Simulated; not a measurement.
# H2O on Al(111), ontop start, 2x2 cell: photoemission fingerprints, part 2 of 3

Aim: how the adsorbate changes the work function, the valence spectrum and the core levels in H2O on Al(111), ontop start, 2x2 cell.

DFT, PBE, plane-wave PAW, default files, scalar-relativistic.

So far, work function, upper face (eV): step 2 (the clean face) 4.02; step 3 (relaxing the atoms) 3.06.

### Step 4. Layer-resolved bands, DOS and potential (continued)

A(k,E), middle over k along the path and E. Zero: Fermi level.

Ten even steps from '_' (0.01 eV⁻¹) to '@' (2.00 eV⁻¹), each cell a mean:
```
__::......--==..______________________......__....--==--..__
--::..::::::::____________________..--::..____--====::____--
::__--::::==..______________________....____....____..::----
__::--::----::______________________......__..______--::::__
..::..--==--__..____________________::::__..::______........
::....====______..______________....____..::__..::----::__::
..::--::--________....______....______::::..__::::....--..__
==..::**....__________........__________......________..--++
..--++..__....________________________::--....______..--==..
--====::____..______________________..____........::::::::::
**++--__..____....________________....__..--..::::::::..--##
==++____________....____________::______......::::..__..==--
@@....____..______..::::....::..________..::==______::==::@@
..::__..________________..____________..__....::--++==::**::
..::________..______________________..____..------..::##::__
__..::__..____....________________..______..::::==####..____
____........______..____________..______..____**++::________
____::..__..________..........________..__..--______________
______....__..______________________..____....______________
______::....__..____________________..__..::..______________
________::..__....________________..__....::________________
________......__....__________....____....__________________
```
Columns: k along the path (Å⁻¹) from 0 to 3.47; rows upwards: E (eV) from -7.7 to 2.97.

A(k,E), bottom over k along the path and E. Zero: Fermi level.

Values in eV⁻¹, 12 rows by 16 columns, each cell a mean:
```
0.76 0.39 0.63 0.72 0.23 0.18 0.28 0.25 0.15 0.38 0.43 0.33 0.48 0.88 0.77 0.44
0.60 0.63 0.72 0.36 0.09 0.26 0.26 0.26 0.20 0.18 0.47 0.31 0.32 0.22 0.62 0.94
0.55 0.75 0.85 0.28 0.24 0.05 0.05 0.05 0.06 0.39 0.37 0.41 0.24 0.26 0.67 0.45
0.46 0.77 0.53 0.03 0.21 0.37 0.22 0.28 0.38 0.08 0.46 0.42 0.67 0.77 0.55 0.38
0.72 0.87 0.17 0.21 0.03 0.07 0.23 0.17 0.04 0.05 0.39 0.53 0.27 0.10 0.50 0.87
1.18 0.56 0.22 0.24 0.19 0.03 0.02 0.02 0.04 0.32 0.12 0.48 0.38 0.58 0.49 0.99
1.02 0.23 0.26 0.06 0.24 0.36 0.17 0.25 0.38 0.10 0.21 0.45 0.49 0.29 0.65 1.03
0.33 0.29 0.12 0.33 0.04 0.08 0.26 0.19 0.05 0.14 0.30 0.29 0.83 0.96 0.78 0.51
0.11 0.33 0.27 0.15 0.34 0.06 0.03 0.04 0.18 0.35 0.11 0.27 0.73 0.81 0.47 0.04
0.02 0.35 0.25 0.17 0.15 0.37 0.34 0.36 0.29 0.10 0.26 0.33 0.23 0.08 0.03 0.01
0.01 0.16 0.36 0.27 0.13 0.14 0.20 0.17 0.11 0.22 0.27 0.38 0.03 0.02 0.01 0.01
0.01 0.01 0.35 0.26 0.29 0.16 0.07 0.09 0.25 0.22 0.35 0.19 0.01 0.01 0.01 0.01
```
Columns: k along the path (Å⁻¹) from 0 to 3.47; rows upwards: E (eV) from -7.7 to 2.97.

Peaks of A(k,E) at the labelled points: for each region the eleven nearest the zero at most, each over 6 % of that point's highest, less those above the energy where the solved bands run out; weight and spread sum the levels within three half widths or 0.3 eV, so near peaks share levels. Peaks of the spectral function, the first 40 of 94 rows:

| point | weight on | E (eV) | A (1/eV) | weight near the peak | rms spread of levels (eV) |
| --- | --- | --- | --- | --- | --- |
| K | total | -3 | 8.555 | 2.994 | 0.038 |
| K | total | -2.06 | 7.536 | 2.984 | 0.068 |
| K | total | -0.64 | 6.319 | 1.99 | 0.012 |
| K | total | 0.4 | 3.161 | 0.956 | 0 |
| K | total | 1.32 | 0.72 | 0.185 | 0.089 |
| K | total | 2.06 | 7.832 | 2.757 | 0.037 |
| K | top | -6.56 | 0.346 | 0.106 | 0 |
| K | top | -5.6 | 0.37 | 0.114 | 0 |
| K | top | -3.68 | 0.128 | 0.04 | 0.092 |
| K | top | -2.98 | 0.431 | 0.136 | 0.03 |
| K | top | -2.06 | 1.415 | 0.493 | 0.052 |
| K | top | -1.3 | 0.182 | 0.041 | 0.112 |
| K | top | -0.66 | 1.722 | 0.539 | 0.009 |
| K | top | 0.4 | 0.743 | 0.224 | 0 |
| K | top | 1.32 | 0.246 | 0.077 | 0.101 |
| K | top | 2.06 | 1.976 | 0.694 | 0.036 |
| K | middle | -3 | 4.71 | 1.658 | 0.038 |
| K | middle | -2.06 | 2.499 | 1.048 | 0.07 |
| K | middle | -0.66 | 2.07 | 0.651 | 0.012 |
| K | middle | 0.4 | 1.084 | 0.329 | 0 |
| K | middle | 2.06 | 2.139 | 0.742 | 0.035 |
| K | bottom | -3 | 3.419 | 1.198 | 0.038 |
| K | bottom | -2.06 | 3.619 | 1.441 | 0.069 |
| K | bottom | -0.64 | 2.569 | 0.799 | 0.01 |
| K | bottom | 0.4 | 1.332 | 0.403 | 0 |
| K | bottom | 1.32 | 0.332 | 0.08 | 0.073 |
| K | bottom | 2.06 | 3.715 | 1.321 | 0.038 |
| Γ | total | -6.38 | 1.792 | 0.55 | 0 |
| Γ | total | -5.54 | 2.251 | 0.7 | 0 |
| Γ | total | -3.32 | 2.972 | 0.935 | 0 |
| Γ | total | -0.62 | 2.886 | 0.9 | 0 |
| Γ | total | 0.2 | 0.283 | 0.071 | 0.043 |
| Γ | total | 1.4 | 2.91 | 0.906 | 0 |
| Γ | total | 2.42 | 0.991 | 0.255 | 0.016 |
| Γ | total | 2.84 | 2.617 | 0.762 | 0 |
| Γ | top | -6.38 | 0.776 | 0.239 | 0 |
| Γ | top | -5.54 | 0.676 | 0.209 | 0 |
| Γ | top | -3.32 | 0.713 | 0.223 | 0 |
| Γ | top | -0.62 | 0.883 | 0.275 | 0 |
| Γ | top | 0.2 | 0.116 | 0.031 | 0.052 |

The DOS has structure finer than the step of the table below, so its rows give means over 1 eV, whole bins alone (the curve runs from -25.2 to 3.48 eV). Peaks (eV: height): total -0.3: 8.35, 1.0: 8.87, 2.5: 9.96, 3.3: 11.9; Al 3p -2.8: 5.93, 1.0: 5.99, 2.5: 6.21, 3.3: 6.29; Al 3s -0.4: 2.62, 1.6: 2.36, 2.1: 2.36, 3.3: 2.29; O 2p -10.9: 4.93, -7.9: 2.56, -6.3: 2.10; H 1s -23.3: 1.55, -10.9: 1.95, 1.9: 0.373.

DOS against E, zero at the Fermi level; means over each step; values in states/eV/cell:

| E (eV) | total | Al 3p | Al 3s | O 2p | H 1s | O 2s |
| --- | --- | --- | --- | --- | --- | --- |
| -24 | 0.0937 | 0.00204 | 4.3e-4 | 0.00284 | 0.0212 | 0.0664 |
| -23 | 1.91 | 0.0415 | 0.00880 | 0.0578 | 0.431 | 1.35 |
| -22 | 0 | 0 | 0 | 0 | 0 | 0 |
| -21 | 0 | 0 | 0 | 0 | 0 | 0 |
| -20 | 0 | 0 | 0 | 0 | 0 | 0 |
| -19 | 0 | 0 | 0 | 0 | 0 | 0 |
| -18 | 0 | 0 | 0 | 0 | 0 | 0 |
| -17 | 0 | 0 | 0 | 0 | 0 | 0 |
| -16 | 0 | 0 | 0 | 0 | 0 | 0 |
| -15 | 0 | 0 | 0 | 0 | 0 | 0 |
| -14 | 0 | 0 | 0 | 0 | 0 | 0 |
| -13 | 0 | 0 | 0 | 0 | 0 | 0 |
| -12 | 0 | 0 | 0 | 5.1e-6 | 2.0e-6 | 0 |
| -11 | 2.38 | 0.121 | 0.278 | 1.39 | 0.551 | 1.2e-5 |
| -10 | 1.53 | 0.742 | 0.780 | 0.00628 | 3.7e-4 | 8.6e-5 |
| -9 | 2.48 | 1.44 | 0.988 | 0.0366 | 0.00145 | 6.3e-4 |
| -8 | 4.97 | 2.12 | 1.27 | 1.33 | 0.105 | 0.112 |
| -7 | 4.17 | 2.36 | 1.25 | 0.473 | 0.0211 | 0.0530 |
| -6 | 5.31 | 2.69 | 1.42 | 1.12 | 0.00355 | 0.0337 |
| -5 | 5.34 | 3.15 | 1.84 | 0.294 | 0.00191 | 0.00256 |
| -4 | 5.36 | 3.53 | 1.67 | 0.0898 | 0.00172 | 0.00297 |
| -3 | 6.31 | 4.57 | 1.57 | 0.0625 | 0.00374 | 0.00751 |
| -2 | 6.01 | 4.48 | 1.36 | 0.0402 | 0.00392 | 0.00720 |
| -1 | 6.34 | 4.11 | 1.97 | 0.0297 | 0.0100 | 0.00789 |
| 0 | 7.60 | 4.98 | 2.15 | 0.0330 | 0.0498 | 0.0239 |
| 1 | 7.62 | 4.91 | 2.02 | 0.0341 | 0.0759 | 0.0245 |
| 2 | 9.01 | 5.29 | 2.15 | 0.0689 | 0.330 | 0.0652 |

Sums over each group's atoms; a table of it gives point samples, which can step over narrow peaks. The DOS of the group by E, zero at the Fermi level; 7 of 11 lines; values in states/eV:

| E (eV) | layer 1: Al 3p | layer 3: Al 3p | layer 2: Al 3p | other layers: Al 3p | adsorbate: O 2p | other layers: Al 3s | layer 1: Al 3s |
| --- | --- | --- | --- | --- | --- | --- | --- |
| -24 | 0 | 0 | 0 | 0 | 0 | 0 | 0 |
| -23 | 0.0156 | 4.6e-6 | 1.7e-4 | 0 | 0.0220 | 0 | 0.00333 |
| -22 | 0 | 0 | 0 | 0 | 0 | 0 | 0 |
| -21 | 0 | 0 | 0 | 0 | 0 | 0 | 0 |
| -20 | 0 | 0 | 0 | 0 | 0 | 0 | 0 |
| -19 | 0 | 0 | 0 | 0 | 0 | 0 | 0 |
| -18 | 0 | 0 | 0 | 0 | 0 | 0 | 0 |
| -17 | 0 | 0 | 0 | 0 | 0 | 0 | 0 |
| -16 | 0 | 0 | 0 | 0 | 0 | 0 | 0 |
| -15 | 0 | 0 | 0 | 0 | 0 | 0 | 0 |
| -14 | 0 | 0 | 0 | 0 | 0 | 0 | 0 |
| -13 | 0 | 0 | 0 | 0 | 0 | 0 | 0 |
| -12 | 0 | 0 | 0 | 0 | 0 | 0 | 0 |
| -11 | 0.0611 | 0.00331 | 0.00440 | 0.00559 | 3.96 | 0.0106 | 0.0200 |
| -10 | 0.107 | 0.216 | 0.214 | 0.113 | 0.00320 | 0.0813 | 0.0799 |
| -9 | 0.254 | 0.432 | 0.439 | 0.248 | 0.0303 | 0.214 | 0.244 |
| -8 | 0.540 | 0.661 | 0.567 | 0.344 | 2.05 | 0.365 | 0.518 |
| -7 | 0.524 | 0.816 | 0.795 | 0.508 | 0.353 | 0.375 | 0.371 |
| -6 | 0.542 | 0.654 | 0.687 | 0.553 | 0.981 | 0.373 | 0.275 |
| -5 | 0.722 | 0.708 | 0.706 | 0.756 | 0.260 | 0.496 | 0.464 |
| -4 | 0.726 | 0.763 | 0.750 | 0.744 | 0.0854 | 0.376 | 0.354 |
| -3 | 1.27 | 1.23 | 1.22 | 1.21 | 0.0593 | 0.420 | 0.398 |
| -2 | 1.34 | 1.13 | 1.13 | 1.32 | 0.0359 | 0.310 | 0.296 |
| -1 | 1.33 | 1.29 | 1.28 | 1.31 | 0.0322 | 0.666 | 0.626 |
| 0 | 1.33 | 0.944 | 0.935 | 1.30 | 0.0299 | 0.473 | 0.462 |
| 1 | 1.59 | 1.27 | 1.32 | 1.65 | 0.0333 | 0.607 | 0.520 |
| 2 | 1.39 | 0.968 | 0.993 | 1.56 | 0.0711 | 0.538 | 0.580 |
| 3 | 1.29 | 1.15 | 1.13 | 1.48 | 0.0614 | 0.501 | 0.495 |

This run's widths, added to any smearing of the DOS itself: Gaussian 0.3 eV, Lorentzian 0.1 eV plus 0.05 an eV of depth. Table of intensity by binding energy, zero at the Fermi level; values in % of the maximum within 13 eV:

| binding energy (eV) | 21.2 eV | 40.8 eV | 1486.7 eV | 5414.7 eV | 9251.7 eV |
| --- | --- | --- | --- | --- | --- |
| -1 | 0.585 | 0.690 | 2.27 | 2.21 | 2.20 |
| 0 | 7.17 | 8.07 | 49.2 | 48.4 | 48.3 |
| 1 | 11.0 | 14.0 | 91.5 | 91.1 | 91.0 |
| 2 | 9.51 | 13.1 | 68.1 | 64.6 | 64.1 |
| 3 | 11.7 | 15.6 | 73.8 | 70.9 | 70.5 |
| 4 | 13.9 | 17.1 | 71.8 | 71.7 | 71.8 |
| 5 | 25.9 | 30.8 | 76.2 | 76.6 | 76.7 |
| 6 | 62.6 | 74.5 | 67.8 | 63.9 | 63.4 |
| 7 | 41.9 | 49.2 | 64.7 | 61.0 | 60.3 |
| 8 | 78.8 | 89.5 | 70.0 | 63.0 | 61.7 |
| 9 | 15.3 | 16.8 | 42.2 | 42.7 | 42.7 |
| 10 | 18.4 | 17.5 | 30.3 | 31.1 | 31.3 |
| 11 | 97.2 | 87.8 | 17.6 | 13.8 | 13.5 |
| 12 | - | 10.8 | 3.70 | 3.17 | 3.10 |
| 13 | - | 3.33 | 1.97 | 1.73 | 1.69 |
| 14 | - | 1.74 | 1.46 | 1.25 | 1.21 |
| 15 | - | 1.14 | 1.28 | 1.06 | 1.01 |
| 16 | - | 0.866 | 1.27 | 1.01 | 0.943 |
| 17 | - | 0.739 | 1.41 | 1.08 | 0.987 |
| 18 | - | 0.714 | 1.73 | 1.28 | 1.15 |
| 19 | - | 0.795 | 2.39 | 1.72 | 1.53 |
| 20 | - | 1.06 | 3.78 | 2.67 | 2.35 |
| 21 | - | 1.82 | 7.31 | 5.09 | 4.45 |
| 22 | - | 4.66 | 20.0 | 13.8 | 12.0 |
| 23 | - | 18.2 | 80.1 | 55.2 | 48.0 |
| 24 | - | 10.4 | 45.4 | 31.3 | 27.2 |
| 25 | - | 2.87 | 12.3 | 8.48 | 7.39 |

Maxima picked by a test of local sharpness, so broad peaks and shoulders can be missing; peaks within 0.45 eV of a curve's cut are left out. Valence peaks, by row:

| photon energy (eV) | binding energy (eV) | height (% of the maximum within 13 eV) | main shell | its share (%) |
| --- | --- | --- | --- | --- |
| 21.2 | 7.8 | 87.92 | O 2p | 86.66 |
| 21.2 | 6.25 | 73.91 | O 2p | 91.8 |
| 21.2 | 0.35 | 13.37 | Al 3s | 51.91 |
| 40.8 | 23.3 | 21.17 | O 2s | 72.85 |
| 40.8 | 10.95 | 90.17 | O 2p | 90.43 |
| 40.8 | 7.8 | 100 | O 2p | 89.81 |
| 40.8 | 6.25 | 87.92 | O 2p | 90.94 |
| 40.8 | 2.85 | 15.85 | Al 3p | 36.54 |
| 40.8 | 1 | 14.02 | Al 3s | 38.97 |
| 40.8 | 0.35 | 15.08 | Al 3s | 38.33 |
| 1487 | 23.3 | 93.11 | O 2s | 99.32 |
| 1487 | 7.75 | 74.94 | Al 3s | 63.01 |
| 1487 | 6.3 | 71.71 | Al 3s | 73.2 |
| 1487 | 5.3 | 77.49 | Al 3s | 85.13 |
| 1487 | 4.65 | 77.05 | Al 3s | 85.78 |
| 1487 | 3.7 | 75.1 | Al 3s | 84.24 |
| 1487 | 2.8 | 77.37 | Al 3s | 80.18 |
| 1487 | 0.95 | 91.91 | Al 3s | 84.59 |
| 1487 | 0.4 | 100 | Al 3s | 84.41 |
| 5415 | 23.3 | 64.14 | O 2s | 99.36 |
| 5415 | 7.7 | 66.37 | Al 3s | 80.04 |
| 5415 | 6.3 | 66.36 | Al 3s | 89.22 |
| 5415 | 5.25 | 77.64 | Al 3s | 96.01 |
| 5415 | 4.65 | 77.44 | Al 3s | 96.22 |
| 5415 | 3.75 | 74.56 | Al 3s | 95.78 |
| 5415 | 2.8 | 74.14 | Al 3s | 94.25 |
| 5415 | 0.95 | 91.51 | Al 3s | 95.69 |
| 5415 | 0.4 | 100 | Al 3s | 95.12 |
| 9252 | 23.3 | 55.8 | O 2s | 99.32 |
| 9252 | 7.7 | 64.73 | Al 3s | 83.44 |
| 9252 | 6.3 | 65.61 | Al 3s | 91.85 |
| 9252 | 5.25 | 77.79 | Al 3s | 97.52 |
| 9252 | 4.65 | 77.6 | Al 3s | 97.72 |
| 9252 | 3.75 | 74.55 | Al 3s | 97.48 |
| 9252 | 2.8 | 73.7 | Al 3s | 96.47 |
| 9252 | 0.95 | 91.51 | Al 3s | 97.38 |
| 9252 | 0.4 | 100 | Al 3s | 96.79 |

From the Fermi level. Planar mean, electrostatic potential against z:

| z (Å) | planar mean, electrostatic potential (eV) |
| --- | --- |
| 0.0 | 3.56 |
| 0.5 | 3.76 |
| 1.0 | 3.96 |
| 1.5 | 4.04 |
| 2.0 | 4.04 |
| 2.5 | 4.04 |
| 3.0 | 4.04 |
| 3.5 | 4.04 |
| 4.0 | 4.04 |
| 4.5 | 4.01 |
| 5.0 | 3.94 |
| 5.5 | 3.68 |
| 6.0 | 2.79 |
| 6.5 | -0.137 |
| 7.0 | -5.99 |
| 7.5 | -7.30 |
| 8.0 | -6.11 |
| 8.5 | -1.11 |
| 9.0 | -2.51 |
| 9.5 | -7.00 |
| 10.0 | -7.36 |
| 10.5 | -4.55 |
| 11.0 | -0.697 |
| 11.5 | -4.82 |
| 12.0 | -7.39 |
| 12.5 | -6.92 |
| 13.0 | -2.25 |
| 13.5 | -1.07 |
| 14.0 | -6.03 |
| 14.5 | -7.28 |
| 15.0 | -6.01 |
| 15.5 | -0.364 |
| 16.0 | 2.13 |
| 16.5 | 0.582 |
| 17.0 | -1.24 |
| 17.5 | 2.05 |
| 18.0 | 2.86 |
| 18.5 | 3.00 |
| 19.0 | 3.03 |
| 19.5 | 3.04 |
| 20.0 | 3.04 |
| 20.5 | 3.04 |
| 21.0 | 3.05 |
| 21.5 | 3.05 |
| 22.0 | 3.05 |
| 22.5 | 3.05 |
| 23.0 | 3.05 |
| 23.5 | 3.15 |
| 24.0 | 3.35 |

The intensity has structure finer than the step of the table below, so its rows give means over 1 eV, whole bins alone (the curve runs from -25.2 to 1.38 eV). Peaks (eV: height): O K -10.9: 89.2, -7.8: 99.8, -6.2: 88.9; O K, E along x -10.9: 262; O K, E along y -7.8: 218; O K, E along z -7.9: 78.3, -6.2: 190; Al K-beta -2.7: 100.0.

Shapes are the site's partial DOS without matrix elements, which overweights lines from ligand s bands. The intensity by emission energy less the core level's binding energy, zero at the Fermi level; means over each step; 7 of 9 lines; values in % of the unpolarised maximum:

| emission energy less the core level's binding energy (eV) | O K | O K, E along x | O K, E along y | O K, E along z | Al K-beta | Al K-beta, E along x | Al K-beta, E along y |
| --- | --- | --- | --- | --- | --- | --- | --- |
| -24 | 1.37 | 0.227 | 3.76 | 0.119 | 0.431 | 0.246 | 0.249 |
| -23 | 1.99 | 0.267 | 5.57 | 0.138 | 0.545 | 0.285 | 0.290 |
| -22 | 0.764 | 0.315 | 1.84 | 0.143 | 0.375 | 0.285 | 0.287 |
| -21 | 0.434 | 0.380 | 0.763 | 0.159 | 0.336 | 0.311 | 0.312 |
| -20 | 0.383 | 0.469 | 0.497 | 0.183 | 0.358 | 0.354 | 0.354 |
| -19 | 0.408 | 0.593 | 0.419 | 0.213 | 0.404 | 0.410 | 0.410 |
| -18 | 0.479 | 0.773 | 0.412 | 0.253 | 0.470 | 0.484 | 0.483 |
| -17 | 0.601 | 1.05 | 0.447 | 0.305 | 0.561 | 0.582 | 0.581 |
| -16 | 0.802 | 1.51 | 0.520 | 0.375 | 0.688 | 0.717 | 0.715 |
| -15 | 1.16 | 2.36 | 0.640 | 0.473 | 0.872 | 0.911 | 0.908 |
| -14 | 1.88 | 4.20 | 0.833 | 0.617 | 1.16 | 1.21 | 1.21 |
| -13 | 3.85 | 9.55 | 1.16 | 0.844 | 1.66 | 1.75 | 1.73 |
| -12 | 14.6 | 40.9 | 1.75 | 1.24 | 2.80 | 2.98 | 2.88 |
| -11 | 67.7 | 198 | 3.07 | 2.12 | 6.95 | 7.44 | 7.06 |
| -10 | 21.0 | 51.7 | 6.58 | 4.77 | 17.5 | 18.3 | 18.3 |
| -9 | 17.6 | 10.9 | 26.2 | 15.8 | 30.5 | 31.9 | 32.2 |
| -8 | 76.7 | 4.89 | 163 | 62.6 | 42.8 | 43.7 | 44.4 |
| -7 | 59.4 | 2.94 | 102 | 73.2 | 51.2 | 53.9 | 54.6 |
| -6 | 71.3 | 2.04 | 56.0 | 156 | 58.1 | 62.5 | 62.8 |
| -5 | 28.0 | 1.66 | 15.7 | 66.8 | 66.9 | 74.5 | 74.1 |
| -4 | 11.0 | 1.41 | 6.70 | 24.9 | 76.6 | 86.9 | 86.4 |
| -3 | 6.78 | 1.35 | 4.66 | 14.3 | 94.2 | 97.0 | 96.6 |
| -2 | 4.50 | 1.36 | 3.46 | 8.67 | 94.8 | 92.8 | 92.5 |
| -1 | 3.27 | 1.37 | 2.64 | 5.78 | 88.8 | 81.2 | 81.0 |
| 0 | 1.90 | 0.895 | 1.91 | 2.73 | 52.8 | 45.8 | 45.8 |

Sums over each group's atoms; left-over states aren't shared out by site. Site centres, by row:

| group | element | shell | occupied states | centre of occupied part (eV) | centre up to the window's top (eV) |
| --- | --- | --- | --- | --- | --- |
| adsorbate | H | 1s | 1.178 | -14.96 | -8.337 |
| adsorbate | O | 2s | 1.656 | -20.87 | -18.98 |
| adsorbate | O | 2p | 4.955 | -8.043 | -7.675 |
| layer 1 | Al | 3s | 4.01 | -4.657 | -2.742 |
| layer 1 | Al | 3p | 7.939 | -3.831 | -1.686 |
| layer 2 | Al | 3s | 3.724 | -4.801 | -2.58 |
| layer 2 | Al | 3p | 8.083 | -4.365 | -2.297 |
| layer 3 | Al | 3s | 3.701 | -4.838 | -2.581 |
| layer 3 | Al | 3p | 8.123 | -4.367 | -2.315 |
| other layers | Al | 3s | 4.096 | -4.485 | -2.662 |
| other layers | Al | 3p | 7.687 | -3.653 | -1.419 |

Broadened DOS, unweighted empty DOS against E, zero at the Fermi level; read off at these points:

E (eV), broadened DOS, unweighted empty DOS (states/eV/cell) and a bar:
```
    -0.93       0.00 
    -0.82       0.00 
    -0.62       0.01 
    -0.53       0.06 
    -0.42       0.18 #
    -0.23       1.08 ###
    -0.12       2.06 #######
    -0.03       3.36 ###########
     0.07       4.76 ###############
     0.28       6.84 ######################
     0.38       7.30 #######################
     0.47       7.49 ########################
     0.68       7.73 #########################
     0.78       7.90 #########################
     0.88       8.02 ##########################
     1.07       7.86 #########################
     1.18       7.65 #########################
     1.27       7.55 ########################
     1.48       7.95 ##########################
     1.57       8.31 ###########################
     1.68       8.61 ############################
     1.88       8.84 ############################
     1.98       8.85 ############################
     2.08       8.89 #############################
     2.17       8.99 #############################
     2.38       9.26 ##############################
     2.48       9.31 ##############################
     2.58       9.26 ##############################
     2.77       9.18 ##############################
     2.88       9.32 ##############################
```

The spectra weight each projected shell by its atomic cross section (Dirac–Hartree–Slater) and angular factor, for linear light with the analyser at 0° from the polarisation. Broadening, on top of any smearing of the DOS itself: a Gaussian of 0.3 eV and a Lorentzian of 0.1 eV plus 0.05 times the binding energy (full widths), Fermi edge at 300 K. Each atom is damped by exp[−depth/(λ cos θ)], θ = 0° from the normal, λ from the universal curve. Curves are cut 10 eV under the photon energy, above any shell that the free atom's threshold puts out of reach, or at the lower edge of the window: 11.2 eV at 21.2 eV, 25.2 eV at 40.8 eV, 25.2 eV at 1486.7 eV, 25.2 eV at 5414.7 eV and 25.2 eV at 9251.7 eV. Dipole terms alone, which is rough above 3 keV; no background, satellites or final-state effects.

The run (SCF, states at listed k-points and DOS, PBE, Al16H2O, 19 atoms, k-mesh 12×12×1, cutoff 420 eV) took 93 s on 4 threads of Intel Xeon Platinum 8375C at 2.90GHz (Ice Lake), shared host.

(Part 2 of 3 ends here.)

[Logs are printed without paths, hosts, clocks, repeated set-up lines and the standing remarks that a program may print on its own settings, such as how far it seeks lower states.]

[Hosts, paths, dates, database ids (printed as entryN), source tags and the programs' standing remarks are cut or masked in the printed files.]

[Maps of the electrostatic potential energy from the program leave out the sawtooth potential of an applied field or a dipole correction, so their vacuum need not be flat; work functions include it.]
